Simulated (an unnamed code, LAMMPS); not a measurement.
# Molecular dynamics of glassy 77SiO2-6SrO-3MgO-10CaO-3Fe2O3 (mol %) (89 atoms), part 2 of 2

How do the atoms of glassy 77SiO2-6SrO-3MgO-10CaO-3Fe2O3 (mol %) (89 atoms) move, and what local order do they keep?

unnamed code; Kohn-Sham DFT, PBE, PAW (set soft_2), plane waves.

The cell: 24 Si, 2 Sr, 1 Mg, 3 Ca, 2 Fe and 57 O. The quench rate of 100 K/ps is many orders above laboratory rates. The starting topology of bonds comes from the classical model. Without a Hubbard term or exact exchange, open shells on Fe are likely too delocalised. Sampling is at Γ alone, for a cell whose shortest periodic width is 11 Å.

So far, density (g/cm³): step 5 (distances and neighbours late in the run) 2.88.

## 6. Single point at the last frame

The last frame is solved once more, with the analyses that the dynamics left out.

input.yaml

```yaml
crystal:
  lattice:
    - [10.5227, 0.0, 0.0]
    - [0.0, 10.5227, 0.0]
    - [0.0, 0.0, 10.5227]
  atoms:
    - { symbol: Si, position: [0.72574, 0.56935, 0.64839] }
    - { symbol: Si, position: [0.94985, 0.94001, 0.24372] }
    - { symbol: Si, position: [0.20443, 0.89398, 0.90216] }
    - { symbol: Si, position: [0.32122, 0.87985, 0.61831] }
    - { symbol: Si, position: [0.84872, 0.15428, 0.12776] }
    - { symbol: Si, position: [0.30923, 0.47992, 0.78432] }
    - { symbol: Si, position: [0.49081, 0.67435, 0.72185] }
    - { symbol: Si, position: [0.07089, 0.74787, 0.56794] }
[... 77 atom lines left out ...]
    - { symbol: O, position: [0.97839, 0.86192, 0.64375] }
    - { symbol: O, position: [0.82411, 0.91946, 0.3556] }
    - { symbol: O, position: [0.9588, 0.1024, 0.22444] }
    - { symbol: O, position: [0.5251, 0.08024, 0.35779] }
magnetization:
  spin_polarized: true
kpoints:
  mp_grid: { grid: [1, 1, 1] }
hamiltonian:
  xc: pbe
scf:
  occupations: { method: fermi_dirac, width: 0.025 }
  lower_state_search: "off"
output:
  forces: true
  stress: true
  populations: true
  dos:
    method: { smearing: { sigma: 0.1 } }
    de: 0.1
    projected: { site_lists: { Ca: [Ca], Fe: [Fe], Mg: [Mg], O: [O], Si: [Si] } }
  eigenvalues: true
  write_density: true
  write_potential: true
  volumetric_format: npy
  elf: true
```

On the command line:

```
$ dft run input.yaml --threads 4 --pin off --max-ram 8192MiB --backend cpu --events-out ev --progress --plain --runs-dir out
```

Run time: 52 s. Hardware: 4 threads of Arm Neoverse V2, shared host; peak memory 2.5 GiB; 3.4 min of CPU time.

Read from the output:

| Item | Value |
| --- | --- |
| free energy | -71112.0872 eV |
| free energy per atom | -799.0122 eV/atom |
| SCF cycles | 24 |
| pressure | 1.814 GPa |
| r.m.s. force component | 1.089 eV/Å |
| longest force | 5.573 eV/Å |
| Fermi energy | 5.604 eV |
| gap (highest filled to lowest empty level) | 0.5841 eV |
| absolute moment | 9.872 μB |
| spilling of the projection | 0.01269 |

Length of the force by element:

```
element  coordination  atoms  mean length of the force (eV/Å)  spread  least   most
     Ca           all      3                            0.970   0.321  0.579   1.37
     Fe           all      2                             1.04  0.0386  0.999   1.08
     Mg           all      1                            0.927       0  0.927  0.927
      O           all     57                             1.43   0.821  0.173   5.52
     Si           all     24                             2.27    1.14  0.289   5.57
     Sr           all      2                            0.811   0.047  0.764  0.858
```

Löwdin charges by element (they lack the spilled electrons, 0.076 e an atom on average):

```
element  coordination  atoms  mean charge (e)  spread  least    most
     Ca           all      3             1.77  0.0027   1.77    1.78
     Fe           all      2             1.52  0.0203   1.50    1.54
     Mg           all      1             1.64       0   1.64    1.64
      O           all     57           -0.840  0.0722  -1.03  -0.764
     Si           all     24             1.71  0.0471   1.60    1.78
     Sr           all      2             1.83  0.0079   1.82    1.84
```

Magnetic moments by element:

```
element  coordination  atoms  mean moment (μB)  spread    least     most
     Ca           all      3           -5.0e-4  6.0e-4  -0.0014   1.0e-4
     Fe           all      2            0.0198    3.60    -3.58     3.62
     Mg           all      1           -1.0e-4       0  -1.0e-4  -1.0e-4
      O           all     57           -5.0e-4  0.0491   -0.169    0.151
     Si           all     24            1.0e-4  0.0013  -0.0032   0.0048
     Sr           all      2           -8.0e-4  0.0015  -0.0023   8.0e-4
```

States in the cell by windows of 1 eV, zero at the Fermi level; the larger projections on atomic orbitals stand beside the total:

```
from (eV)  to (eV)  total up  total down   O p  Si p  Fe d
      -10       -9       6.4         6.3   8.8   1.2   0.0
       -9       -8       8.4         8.4  12.2   2.4   0.0
       -8       -7      13.7        14.1  20.9   5.0   0.4
       -7       -6      11.9        12.2  18.0   3.1   1.2
       -6       -5      23.8        23.7  38.0   3.7   2.3
       -5       -4      31.3        28.8  51.5   2.6   2.7
       -4       -3      28.2        30.4  52.5   1.6   1.9
       -3       -2      25.8        25.0  46.6   1.0   1.5
       -2       -1      14.4        14.3  26.1   0.6   1.2
       -1        0       4.9         5.2   9.1   0.2   0.5
        0        1       3.0         3.7   1.1   0.1   5.4
        1        2       1.3         1.3   0.6   0.0   1.8
        2        3       1.7         1.0   0.2   0.1   0.4
        3        4       1.0         1.0   0.1   0.2   0.0
        4        5      11.1        11.2   1.6   3.7   0.0
```

Between -26 and -10 eV lie 159 more states.

The stored curve holds about 496 of the 530 electrons; the rest, give or take the few that broadening carries across the Fermi level, lie in deeper levels below its range.

Not all projections were asked for or kept, so they needn't add up to the total.

The levels nearest the highest filled one (over half full), pooled over k-points and spins:

```
level less the highest filled one (eV)  occupation
                                -0.523           1
                                -0.304           1
                                -0.240           1
                                -0.237           1
                                -0.002           1
                                     0           1
                                 0.584           0
                                 0.665           0
                                 0.876           0
                                 0.924           0
                                 0.985           0
                                  1.09           0
```

Spin density in the ac plane at fractional y = 0.299, with atoms of Si and Fe and O within 0.2 Å of it.

Values in e/Å³, 13 rows by 16 columns, each cell a mean:
```
 0.0  0.0  0.0  0.0  0.0  0.0 -0.4 -3.8 -1.2  0.0  0.0  0.0  0.0  0.0  0.0  0.0
 0.0  0.0  0.0  0.0  0.0  0.0  0.0 -0.1 -0.1  0.0  0.0  0.0  0.0  0.0  0.0  0.0
 0.0  0.0  0.0  0.0  0.0  0.0  0.0  0.0  0.0  0.0  0.0  0.0  0.0  0.0  0.0  0.0
 0.0  0.0  0.0  0.0  0.0  0.0  0.0  0.0  0.0  0.0  0.0  0.0  0.0  0.0  0.0  0.0
 0.0  0.0  0.0  0.0  0.0  0.0  0.0  0.0  0.0  0.0  0.0  0.0  0.0  0.0  0.0  0.0
 0.0  0.0  0.0  0.0  0.0  0.0  0.0  0.0  0.0  0.0  0.0  0.0  0.0  0.0  0.0  0.0
 0.0  0.0  0.0  0.0  0.0  0.0  0.0  0.0  0.0  0.0  0.0  0.0  0.0  0.0  0.0  0.0
 0.0  0.0  0.0  0.0  0.0  0.0  0.0  0.0  0.0  0.0  0.0  0.0  0.0  0.0  0.0  0.0
 0.0  0.0  0.0  0.0  0.0  0.0  0.0  0.0  0.0  0.0  0.0  0.0  0.0  0.0  0.0  0.0
 0.0  0.0  0.0  0.0  0.0  0.0  0.0  0.0  0.0  0.0  0.0  0.0  0.0  0.0  0.0  0.0
 0.0  0.0  0.0  0.0  0.0  0.0  0.0  0.0  0.0  0.0  0.0  0.0  0.0  0.0  0.0  0.0
 0.0  0.0  0.0  0.0  0.0  0.0  0.0  0.0  0.0  0.0  0.0  0.0  0.0  0.0  0.0  0.0
 0.0  0.0  0.0  0.0  0.0  0.0 -0.2 -1.5 -0.6  0.0  0.0  0.0  0.0  0.0  0.0  0.0
```
Columns run along a (10.5 Å), rows up along c (10.5 Å). Atoms in or near the plane, at fractional coordinates: Si at (0.75, 0.81), Fe at (0.47, 0.97), O at (0.67, 0.46), O at (0.91, 0.40), O at (0.88, 0.11), O at (0.54, 0.20), O at (0.10, 0.01).

ELF of down spins in the ac plane at fractional y = 0.299, with atoms of Si and Fe and O within 0.2 Å of it. It is the smooth field of the valence electrons, not physical close to the nuclei.

Ten even steps from '_' (0.00) to '@' (0.84), each cell a mean:
```
++%%@@@@@@%%--____......==##%%**--::**%%%%**::____..::==--::
::==##%%%%++..________..::==++==::==@@@@@@%%==..--**%%@@%%++
::..::::..______________..::::....**@@@@@@@@++--**@@@@@@@@##
--________..________________..__..++%%@@@@##::::##@@@@@@@@%%
--______..::..____________________::==**++::::..--**%%%%%%##
..______........--==--..____________....::..::::::::::--==--
____________--**%%@@##==________________..::====--..________
__________..++%%@@@@%%++..________________..::--::..________
____..______--##%%##++::______________________....__________
__--++**==::..::==--::..______________....__________________
__==%%@@@@##==::..==****++--______..==####**--..______....__
__==@@@@@@@@##----%%@@@@%%**::____++@@@@@@@@##==....==**++..
..--%%@@@@@@##--==@@@@@@@@##--__..##@@%%++%%%%++::++%%@@%%**
==::**%%%%##==..--##@@@@@@**::__..##@@@@##%%%%==--%%%%##%%@@
**::::==--::____..==####**--______--##%%%%%%**--==%%%%++##@@
==::==++==::..______..::..__________..::====--::--##@@@@@@%%
::++%%@@%%##++..____________::====--..__________..--++**++--
::**@@@@%%@@##--__________--##@@@@%%++::____________________
..**@@@@@@@@##--....______++@@@@**%%%%==________..::--::..__
__::++%%%%##--..------..__==@@%%++%%@@++..____..++%%@@@@**::
____..::--....--######++....++%%@@%%##--______==%%@@##%%@@++
..--++**##==::++@@@@@@%%--__..::----::______..**@@%%==##@@++
==%%%%%%@@%%--==%%@@%%**::::--::..____________==##@@%%@@%%==
**@@##++@@%%--..==**++::::++**++::....----..____::==++++==..
```
Columns run along a (10.5 Å), rows up along c (10.5 Å). Atoms in or near the plane, at fractional coordinates: Si at (0.75, 0.81), Fe at (0.47, 0.97), O at (0.67, 0.46), O at (0.91, 0.40), O at (0.88, 0.11), O at (0.54, 0.20), O at (0.10, 0.01).

Mean Löwdin charges: Ca +1.77, Fe +1.52, Mg +1.64, O -0.84, Si +1.71, Sr +1.83 e (they miss 1.3 % of the electrons, so they add up to more than the cell's charge). The cell holds a total moment of -1.1e-5 μB, from site moments of up to 3.6 μB that point both ways; no search proves this magnetic order the lowest. The largest share in the top eV of filled states is O p (92 % of the projected weight), and in the lowest eV of empty states Fe d (80 % of the projected weight).

A closer look about Mg27, the only Mg atom: 12 atoms, nearest first, numbered in the order of the input, with positions taken from that point.

```
atom      x      y      z  distance (Å)  Löwdin charge (e)  moment (μB)     Fx     Fy  Fz (eV/Å)
Mg27   0.00   0.00   0.00          0.00               1.64         0.00  -0.12   0.51       0.76
 O68  -0.08  -0.18  -1.91          1.92              -0.99         0.00  -0.23   0.09       0.83
 O79   1.20  -1.41   0.49          1.92              -1.01        -0.01  -0.56  -0.84       0.23
 O43   1.36   1.19   1.00          2.07              -1.01         0.00  -0.60  -2.99       0.16
 O33  -1.37   1.30   1.12          2.19              -0.86         0.00   0.34  -0.46      -1.13
 O78  -1.05  -1.17   1.99          2.54              -0.82         0.00  -0.87  -0.47      -0.91
 Si8  -0.06   1.18  -2.72          2.96               1.69         0.00  -3.18  -0.66      -0.33
 Si6   2.44  -1.64  -0.44          2.98               1.64         0.00   0.56   0.06      -0.75
Si19  -1.86   0.38   2.34          3.02               1.72         0.00   0.96  -1.23       0.17
 Si3   1.34   2.71   0.80          3.13               1.67         0.00  -0.42  -0.03      -1.08
 O76   2.90  -0.25  -1.16          3.13              -0.78        -0.01  -0.97  -0.78       0.07
 O86  -1.04   2.38  -1.92          3.23              -0.80         0.00   0.33  -0.50      -0.65
```

## 7. What came out

| Property | Result |
| --- | --- |
| mean temperature, second half | 470.5 K |
| temperature swing, second half | 38.17 K |
| slope of the conserved energy against time, by least squares | 0.192 meV/atom/ps |
| free energy per atom | -799.0122 eV/atom |
| pressure | 1.814 GPa |
| r.m.s. force component | 1.089 eV/Å |
| gap (highest filled to lowest empty level) | 0.5841 eV |
| wall time of the 3 DFT runs | 21 min |

What this shows: Over the second half of 60 fs the temperature averages 471 K, rising from about 412 to 486 K (means over the first and last quarter of that half). The conserved energy stays within 0.075 meV/atom, peak to peak. The mean temperature of 471 K lies well off the 600 K of the input, so the thermostat hasn't yet brought the run to equilibrium. The run spans 0.06 ps, too short for its means to be equilibrium values. Between filled and empty levels lie 0.584 eV (at Γ alone); a semilocal functional tends to put such gaps too low. In a disordered cell it changes from sample to sample, and tail or defect levels can set it. The cell holds a total moment of -1.1e-5 μB, from site moments of up to 3.6 μB that point both ways; no search proves this magnetic order the lowest.

Caveats: In the spin-polarised runs the search for a state of lower energy was switched off. The run was spin polarised, started with 1 moments up and 1 down in a pattern of our own, ending at 0.0 μB in the cell; that starting order needn't be the real material's, and it bears on forces, charges and levels. With open d shells in the cell, the gap can be one between d levels of these ions, not the gap of the host. The pressure of 1.8 GPa is that of one thermal frame at a volume set beforehand, without the kinetic term.

[Logs are printed without paths, hosts, clocks, repeated set-up lines and the standing remarks that a program may print on its own settings, such as how far it seeks lower states.]

[Hosts, paths, dates, database ids (printed as entryN), source tags and the programs' standing remarks are cut or masked in the printed files.]
